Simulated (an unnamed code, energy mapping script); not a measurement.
# YNiO2 in the infinite layer structure: exchange couplings from total energies

Aim: the exchange couplings of YNiO2 in the infinite layer structure from the energies of a few collinear orders, and the ordering temperature that they give.

Main program and level: unnamed code; PBEsol with U = 4.8 eV on Ni d, ortho-atomic projectors, high accuracy preset; plane waves, U on orthogonalised atomic orbitals unless named otherwise, collinear spin, no spin–orbit coupling.

Report form: the programs' logs are mostly left out.

### Step 1. The structure

It takes space group P4/mmm (No. 123, tetragonal). Conventional cell: a = 3.932 Å, b = 3.932 Å, c = 3.103 Å, α = 90.00°, β = 90.00°, γ = 90.00°. Nearest to Y lie 8 O at 2.50 Å. Ni has 4 O at 1.97 Å nearest. O has 2 Ni at 1.97 Å and 4 Y at 2.50 Å nearest. infinite layer prototype, lattice guessed from radii. Farther neighbours and most contacts between anions are not listed.

Coordinates:

```cif
data_structure
_symmetry_space_group_name_H-M 'P4/mmm'
_symmetry_Int_Tables_number 123
_cell_length_a 3.9324
_cell_length_b 3.9324
_cell_length_c 3.1031
_cell_angle_alpha 90.000
_cell_angle_beta 90.000
_cell_angle_gamma 90.000
_cell_volume 47.99
loop_
_atom_site_label
_atom_site_type_symbol
_atom_site_symmetry_multiplicity
_atom_site_Wyckoff_symbol
_atom_site_fract_x
_atom_site_fract_y
_atom_site_fract_z
_atom_site_occupancy
Y1 Y 1 d 0.50000 0.50000 0.50000 1
Ni1 Ni 1 a 0.00000 0.00000 0.00000 1
O1 O 2 f 0.50000 0.00000 0.00000 1
```

This cell was built for the study (infinite layer prototype, lattice guessed from radii), not taken from an experiment; the compound need not form in this structure.

The cell was relaxed beforehand in the unnamed code under PBE with U = 6 eV on Ni d, ortho-atomic projectors, from parallel moments.

The U corrects the self-interaction that lets semilocal functionals spread d and f electrons too far. Its value here is typed, not computed. Settings are also changed on purpose: high accuracy preset.

### Step 2. One set of occupation matrices for all orders

A corrected shell can settle in several orbital fillings. One parallel run, with an occupation width a fifth wider than the orders use, therefore is to supply the occupation matrices. All orders start from them.

input.yaml

```yaml
crystal:
  lattice:
    - [3.932394766, 0.0, 0.0]
    - [0.0, 3.932394766, 0.0]
    - [0.0, 0.0, 3.103120039]
  atoms:
    - { symbol: "Y", position: [0.5, 0.5, 0.5] }
    - { symbol: Ni, position: [0.0, 0.0, 0.0], spin: 2.0 }
    - { symbol: O, position: [0.5, 0.0, 0.0] }
    - { symbol: O, position: [0.0, 0.5, 0.0] }
magnetization:
  spin_polarized: true
kpoints:
  mp_grid: { grid: [9, 9, 12] }
hamiltonian:
  xc: pbesol
  hubbard:
    sites: [{ species: Ni, l: d, u_eff: 4.8 }]
    projectors: ortho-atomic
scf:
  occupations: { method: fermi_dirac, width: 0.06 }
output:
  eigenvalues: true
accuracy: high
```

Run with:

```
> dft run input.yaml --threads 4 --pin off --max-ram 8192MiB --backend cpu --events-out ev --progress --plain --runs-dir out
```

The job ended after 50 s (4 threads of Arm Neoverse V2, shared host; peak memory 1.4 GiB).

This step gave:

```
final state                       : ferromagnetic
electrons in the corrected shells : 8.764 e
largest moment                    : 0.837 μB
```

### Step 3. Parallel start in cell A (8 atoms)

The parallel order is the zero of energy for this cell and mesh.

input.yaml

```yaml
crystal:
  lattice:
    - [3.932394766, 0.0, 0.0]
    - [0.0, 3.932394766, 3.103120039]
    - [0.0, -3.932394766, 3.103120039]
  atoms:
    - { symbol: "Y", position: [0.5, 0.5, 0.0] }
    - { symbol: "Y", position: [0.5, 0.0, 0.5] }
    - { symbol: Ni, position: [0.0, 0.0, 0.0], spin: 2.0 }
    - { symbol: Ni, position: [0.0, 0.5, 0.5], spin: 2.0 }
    - { symbol: O, position: [0.5, 0.0, 0.0] }
    - { symbol: O, position: [0.5, 0.5, 0.5] }
    - { symbol: O, position: [0.0, 0.25, 0.75] }
    - { symbol: O, position: [0.0, 0.75, 0.25] }
magnetization:
  spin_polarized: true
kpoints:
  mp_grid: { grid: [9, 8, 8] }
hamiltonian:
  xc: pbesol
  hubbard:
    sites:
      - { species: Ni, l: d, u_eff: 4.8 }
      - { site: 2, l: d, u_eff: 4.8, starting_ns: [{ spin: up, occupation_matrix: ni2_major }, { spin: down, occupation_matrix: ni2_minor }] }
      - { site: 3, l: d, u_eff: 4.8, starting_ns: [{ spin: up, occupation_matrix: ni2_major }, { spin: down, occupation_matrix: ni2_minor }] }
    projectors: ortho-atomic
    occupation_matrices:
      ni2_major:
        matrix:
          - [0.921, 0.0, 0.0, 0.0, 0.0]
          - [0.0, 0.979, 0.0, 0.0, 0.0]
          - [0.0, 0.0, 0.979, 0.0, 0.0]
          - [0.0, 0.0, 0.0, 0.935, 0.0]
          - [0.0, 0.0, 0.0, 0.0, 0.985]
      ni2_minor:
        matrix:
          - [0.88, 0.0, 0.0, 0.0, 0.0]
          - [0.0, 0.973, 0.0, 0.0, 0.0]
          - [0.0, 0.0, 0.973, 0.0, 0.0]
          - [0.0, 0.0, 0.0, 0.157, 0.0]
          - [0.0, 0.0, 0.0, 0.0, 0.982]
scf:
  occupations: { method: fermi_dirac, width: 0.05 }
output:
  eigenvalues: true
accuracy: high
```

Wall time 29 s (4 threads); peak memory 1.1 GiB; 1.9 min of CPU time.

Spin moment in the sphere by atom:

```tsv
atom	spin moment in the sphere (μB)
Y1	-0.003
Y2	-0.003
Ni3	0.840
Ni4	0.840
O5	0.013
O6	0.013
O7	0.014
O8	0.014
```

The run ends ferromagnetic.

### Step 4. Run 2 (compensated +−; cell A, 8 atoms)

This order reverses 2 of the 2 neighbours at 3.10 Å, 2 of the 4 neighbours at 3.93 Å and 4 of the 8 neighbours at 5.01 Å, counted for an average magnetic atom.

input.yaml, as its differences from that of step 3:

```diff
@@ -9,3 +9,3 @@
     - { symbol: Ni, position: [0.0, 0.0, 0.0], spin: 2.0 }
-    - { symbol: Ni, position: [0.0, 0.5, 0.5], spin: 2.0 }
+    - { symbol: Ni, position: [0.0, 0.5, 0.5], spin: -2.0 }
     - { symbol: O, position: [0.5, 0.0, 0.0] }
@@ -24,3 +24,3 @@
       - { site: 2, l: d, u_eff: 4.8, starting_ns: [{ spin: up, occupation_matrix: ni2_major }, { spin: down, occupation_matrix: ni2_minor }] }
-      - { site: 3, l: d, u_eff: 4.8, starting_ns: [{ spin: up, occupation_matrix: ni2_major }, { spin: down, occupation_matrix: ni2_minor }] }
+      - { site: 3, l: d, u_eff: 4.8, starting_ns: [{ spin: up, occupation_matrix: ni2_minor }, { spin: down, occupation_matrix: ni2_major }] }
     projectors: ortho-atomic
```

It took 10 s on 4 threads; peak memory 1.1 GiB; 40 s of CPU time.

Spin moment in the sphere by atom:

```tsv
atom	spin moment in the sphere (μB)
Y1	0.000
Y2	0.000
Ni3	0.890
Ni4	-0.890
O5	0.035
O6	-0.035
O7	0.000
O8	0.000
```

The run ends antiferromagnetic, 26.13 meV a magnetic atom above the parallel order of its cell (energies taken at zero occupation width, not the printed F).

### Step 5. Order 3: parallel, cell B of 8 atoms

The parallel order again, as the reference for this cell.

This run holds the same structure in another cell (a 3.932 → 3.103 Å, b 5.009 → 5.561 Å, c 5.009 → 5.561 Å, α 103.4 → 90.0°).

input.yaml, as its differences from that of step 4:

```diff
@@ -2,5 +2,5 @@
   lattice:
-    - [3.932394766, 0.0, 0.0]
-    - [0.0, 3.932394766, 3.103120039]
-    - [0.0, -3.932394766, 3.103120039]
+    - [0.0, 0.0, -3.103120039]
+    - [3.932394766, 3.932394766, 0.0]
+    - [3.932394766, -3.932394766, 0.0]
   atoms:
@@ -9,5 +9,5 @@
     - { symbol: Ni, position: [0.0, 0.0, 0.0], spin: 2.0 }
-    - { symbol: Ni, position: [0.0, 0.5, 0.5], spin: -2.0 }
-    - { symbol: O, position: [0.5, 0.0, 0.0] }
-    - { symbol: O, position: [0.5, 0.5, 0.5] }
+    - { symbol: Ni, position: [0.0, 0.5, 0.5], spin: 2.0 }
+    - { symbol: O, position: [0.0, 0.25, 0.25] }
+    - { symbol: O, position: [0.0, 0.75, 0.75] }
     - { symbol: O, position: [0.0, 0.25, 0.75] }
@@ -17,3 +17,3 @@
 kpoints:
-  mp_grid: { grid: [9, 8, 8] }
+  mp_grid: { grid: [12, 7, 7] }
 hamiltonian:
@@ -24,3 +24,3 @@
       - { site: 2, l: d, u_eff: 4.8, starting_ns: [{ spin: up, occupation_matrix: ni2_major }, { spin: down, occupation_matrix: ni2_minor }] }
-      - { site: 3, l: d, u_eff: 4.8, starting_ns: [{ spin: up, occupation_matrix: ni2_minor }, { spin: down, occupation_matrix: ni2_major }] }
+      - { site: 3, l: d, u_eff: 4.8, starting_ns: [{ spin: up, occupation_matrix: ni2_major }, { spin: down, occupation_matrix: ni2_minor }] }
     projectors: ortho-atomic
```

The job ended after 18 s (4 threads; peak memory 0.87 GiB).

The run ends ferromagnetic. For each magnetic atom its energy differs from the parallel run of the first cell by 0.32 meV, an error that one common reference would have brought in.

### Step 6. Compensated +− start in cell B (8 atoms)

This order reverses 0 of the 2 neighbours at 3.10 Å, 4 of the 4 neighbours at 3.93 Å and 8 of the 8 neighbours at 5.01 Å, counted for an average magnetic atom.

input.yaml, as its differences from that of step 5:

```diff
@@ -9,3 +9,3 @@
     - { symbol: Ni, position: [0.0, 0.0, 0.0], spin: 2.0 }
-    - { symbol: Ni, position: [0.0, 0.5, 0.5], spin: 2.0 }
+    - { symbol: Ni, position: [0.0, 0.5, 0.5], spin: -2.0 }
     - { symbol: O, position: [0.0, 0.25, 0.25] }
@@ -24,3 +24,3 @@
       - { site: 2, l: d, u_eff: 4.8, starting_ns: [{ spin: up, occupation_matrix: ni2_major }, { spin: down, occupation_matrix: ni2_minor }] }
-      - { site: 3, l: d, u_eff: 4.8, starting_ns: [{ spin: up, occupation_matrix: ni2_major }, { spin: down, occupation_matrix: ni2_minor }] }
+      - { site: 3, l: d, u_eff: 4.8, starting_ns: [{ spin: up, occupation_matrix: ni2_minor }, { spin: down, occupation_matrix: ni2_major }] }
     projectors: ortho-atomic
```

Run time: 15 s. Hardware: 4 threads; peak memory 0.89 GiB; 58 s of CPU time.

The run ends antiferromagnetic, 5.74 meV a magnetic atom above the parallel order of its cell (energies taken at zero occupation width, not the printed F).

### Step 7. Parallel start in cell C (8 atoms)

This run holds the same structure in another cell (a 3.103 → 5.009 Å, b 5.561 → 5.009 Å, c 5.561 → 5.009 Å, α 90.0 → 103.4°, β 90.0 → 112.6°, γ 90.0 → 112.6°).

input.yaml

```yaml
crystal:
  lattice:
    - [3.932394766, 0.0, 3.103120039]
    - [0.0, -3.932394766, -3.103120039]
    - [0.0, 3.932394766, -3.103120039]
  atoms:
    - { symbol: "Y", position: [0.5, 0.25, 0.75] }
    - { symbol: "Y", position: [0.5, 0.75, 0.25] }
    - { symbol: Ni, position: [0.0, 0.5, 0.5], spin: 2.0 }
    - { symbol: Ni, position: [0.0, 0.0, 0.0], spin: 2.0 }
    - { symbol: O, position: [0.5, 0.75, 0.75] }
    - { symbol: O, position: [0.5, 0.25, 0.25] }
    - { symbol: O, position: [0.0, 0.25, 0.75] }
    - { symbol: O, position: [0.0, 0.75, 0.25] }
magnetization:
  spin_polarized: true
kpoints:
  mp_grid: { grid: [9, 9, 9] }
hamiltonian:
  xc: pbesol
  hubbard:
    sites:
      - { species: Ni, l: d, u_eff: 4.8 }
      - { site: 2, l: d, u_eff: 4.8, starting_ns: [{ spin: up, occupation_matrix: ni2_major }, { spin: down, occupation_matrix: ni2_minor }] }
      - { site: 3, l: d, u_eff: 4.8, starting_ns: [{ spin: up, occupation_matrix: ni2_major }, { spin: down, occupation_matrix: ni2_minor }] }
    projectors: ortho-atomic
    occupation_matrices:
      ni2_major:
        matrix:
          - [0.921, 0.0, 0.0, 0.0, 0.0]
          - [0.0, 0.979, 0.0, 0.0, 0.0]
          - [0.0, 0.0, 0.979, 0.0, 0.0]
          - [0.0, 0.0, 0.0, 0.935, 0.0]
          - [0.0, 0.0, 0.0, 0.0, 0.985]
      ni2_minor:
        matrix:
          - [0.88, 0.0, 0.0, 0.0, 0.0]
          - [0.0, 0.973, 0.0, 0.0, 0.0]
          - [0.0, 0.0, 0.973, 0.0, 0.0]
          - [0.0, 0.0, 0.0, 0.157, 0.0]
          - [0.0, 0.0, 0.0, 0.0, 0.982]
scf:
  occupations: { method: fermi_dirac, width: 0.05 }
output:
  eigenvalues: true
accuracy: high
```

Elapsed: 22 s, on 4 threads; peak memory 0.91 GiB.

The run ends ferromagnetic. For each magnetic atom its energy differs from the parallel run of the first cell by -1.60 meV, an error that one common reference would have brought in.

### Step 8. Order 6: compensated +−, cell C of 8 atoms

This order reverses 2 of the 2 neighbours at 3.10 Å, 4 of the 4 neighbours at 3.93 Å and 0 of the 8 neighbours at 5.01 Å, counted for an average magnetic atom.

input.yaml, as its differences from that of step 7:

```diff
@@ -9,3 +9,3 @@
     - { symbol: Ni, position: [0.0, 0.5, 0.5], spin: 2.0 }
-    - { symbol: Ni, position: [0.0, 0.0, 0.0], spin: 2.0 }
+    - { symbol: Ni, position: [0.0, 0.0, 0.0], spin: -2.0 }
     - { symbol: O, position: [0.5, 0.75, 0.75] }
@@ -24,3 +24,3 @@
       - { site: 2, l: d, u_eff: 4.8, starting_ns: [{ spin: up, occupation_matrix: ni2_major }, { spin: down, occupation_matrix: ni2_minor }] }
-      - { site: 3, l: d, u_eff: 4.8, starting_ns: [{ spin: up, occupation_matrix: ni2_major }, { spin: down, occupation_matrix: ni2_minor }] }
+      - { site: 3, l: d, u_eff: 4.8, starting_ns: [{ spin: up, occupation_matrix: ni2_minor }, { spin: down, occupation_matrix: ni2_major }] }
     projectors: ortho-atomic
```

Wall time 8 s (4 threads); peak memory 0.88 GiB; 31 s of CPU time.

The run ends antiferromagnetic, 5.22 meV a magnetic atom above the parallel order of its cell (energies taken at zero occupation width, not the printed F).

### Step 9. Parallel start in cell D (8 atoms)

This run holds the same structure in another cell (a 5.009 → 3.103 Å, b 5.009 → 3.932 Å, c 5.009 → 7.865 Å, α 103.4 → 90.0°, β 112.6 → 90.0°, γ 112.6 → 90.0°).

input.yaml

```yaml
crystal:
  lattice:
    - [0.0, 0.0, 3.103120039]
    - [3.932394766, 0.0, 0.0]
    - [0.0, 7.864789532, 0.0]
  atoms:
    - { symbol: "Y", position: [0.5, 0.5, 0.25] }
    - { symbol: "Y", position: [0.5, 0.5, 0.75] }
    - { symbol: Ni, position: [0.0, 0.0, 0.0], spin: 2.0 }
    - { symbol: Ni, position: [0.0, 0.0, 0.5], spin: 2.0 }
    - { symbol: O, position: [0.0, 0.5, 0.0] }
    - { symbol: O, position: [0.0, 0.5, 0.5] }
    - { symbol: O, position: [0.0, 0.0, 0.25] }
    - { symbol: O, position: [0.0, 0.0, 0.75] }
magnetization:
  spin_polarized: true
kpoints:
  mp_grid: { grid: [12, 9, 5] }
hamiltonian:
  xc: pbesol
  hubbard:
    sites:
      - { species: Ni, l: d, u_eff: 4.8 }
      - { site: 2, l: d, u_eff: 4.8, starting_ns: [{ spin: up, occupation_matrix: ni2_major }, { spin: down, occupation_matrix: ni2_minor }] }
      - { site: 3, l: d, u_eff: 4.8, starting_ns: [{ spin: up, occupation_matrix: ni2_major }, { spin: down, occupation_matrix: ni2_minor }] }
    projectors: ortho-atomic
    occupation_matrices:
      ni2_major:
        matrix:
          - [0.921, 0.0, 0.0, 0.0, 0.0]
          - [0.0, 0.979, 0.0, 0.0, 0.0]
          - [0.0, 0.0, 0.979, 0.0, 0.0]
          - [0.0, 0.0, 0.0, 0.935, 0.0]
          - [0.0, 0.0, 0.0, 0.0, 0.985]
      ni2_minor:
        matrix:
          - [0.88, 0.0, 0.0, 0.0, 0.0]
          - [0.0, 0.973, 0.0, 0.0, 0.0]
          - [0.0, 0.0, 0.973, 0.0, 0.0]
          - [0.0, 0.0, 0.0, 0.157, 0.0]
          - [0.0, 0.0, 0.0, 0.0, 0.982]
scf:
  occupations: { method: fermi_dirac, width: 0.05 }
output:
  eigenvalues: true
accuracy: high
```

It took 27 s on 4 threads; peak memory 1.1 GiB.

The run ends ferromagnetic. For each magnetic atom its energy differs from the parallel run of the first cell by 1.27 meV, an error that one common reference would have brought in.

### Step 10. Run 8 (compensated +−; cell D, 8 atoms)

This order reverses 0 of the 2 neighbours at 3.10 Å, 2 of the 4 neighbours at 3.93 Å and 4 of the 8 neighbours at 5.01 Å, counted for an average magnetic atom.

input.yaml, as its differences from that of step 9:

```diff
@@ -9,3 +9,3 @@
     - { symbol: Ni, position: [0.0, 0.0, 0.0], spin: 2.0 }
-    - { symbol: Ni, position: [0.0, 0.0, 0.5], spin: 2.0 }
+    - { symbol: Ni, position: [0.0, 0.0, 0.5], spin: -2.0 }
     - { symbol: O, position: [0.0, 0.5, 0.0] }
@@ -24,3 +24,3 @@
       - { site: 2, l: d, u_eff: 4.8, starting_ns: [{ spin: up, occupation_matrix: ni2_major }, { spin: down, occupation_matrix: ni2_minor }] }
-      - { site: 3, l: d, u_eff: 4.8, starting_ns: [{ spin: up, occupation_matrix: ni2_major }, { spin: down, occupation_matrix: ni2_minor }] }
+      - { site: 3, l: d, u_eff: 4.8, starting_ns: [{ spin: up, occupation_matrix: ni2_minor }, { spin: down, occupation_matrix: ni2_major }] }
     projectors: ortho-atomic
```

Elapsed: 12 s, on 4 threads; peak memory 1.1 GiB; 47 s of CPU time.

The run ends antiferromagnetic, 25.64 meV a magnetic atom above the parallel order of its cell (energies taken at zero occupation width, not the printed F).

(Continued in part 2 of 2.)

[Logs and program files are shortened in this print: banners, set-up blocks, solver, clock and traceback lines can be left out without a mark of their own.]

[Logs are printed without paths, hosts, clocks, repeated set-up lines and the standing remarks that a program may print on its own settings, such as how far it seeks lower states.]

[Hosts, paths, dates, database ids (printed as entryN), source tags and the programs' standing remarks are cut or masked in the printed files.]

[Where a cell is said to come from a database of computed structures, the database is the Materials Project.]
